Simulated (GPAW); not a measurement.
Records of electronic-structure calculations.

```xyz
3
Lattice="3.409 0.000 0.000 -1.705 2.952 0.000 0.000 0.000 19.234" Properties=species:S:1:pos:R:3 subject="2H-TaSSe monolayer: work function by functional and basis" method="GPAW, PAW setups; slab in vacuum (and 2 further levels or steps)" program="GPAW 26.7.0" settings_of_one_run="mode pw, cutoff 400 eV, PBE, k mesh (9, 9), fermi-dirac smearing, smearing width 0.05 eV, nbands 160, dipole on, probe 5.8 Å, vac 8 Å" cost="9 runs, 5.2 min in all on 1 thread of Intel Xeon 6975P-C (Granite Rapids), shared host (the runs of this entry)" notes="The relaxation of atoms and cell ran in a fully periodic cell without the dipole layer, so the atoms of this polar layer felt a small spurious field. The cell holds an odd number of electrons, so without spin polarisation it must come out metallic and without a moment, whatever its true state. The layer’s cell and atoms come from the relaxation; spin-orbit coupling and temperature are left out." work_function_upper_and_lower_face="5.737 and 5.489 eV" dipole_along_the_normal="-0.0138 e Å"
Se    0.000    1.968    8.000
Ta    0.000    0.000    9.725
S     0.000    1.968   11.234
```

[Logs are printed without paths, hosts, clocks, repeated set-up lines and the standing remarks that a program may print on its own settings, such as how far it seeks lower states.]

[Hosts, paths, dates, database ids (printed as entryN), source tags and the programs' standing remarks are cut or masked in the printed files.]
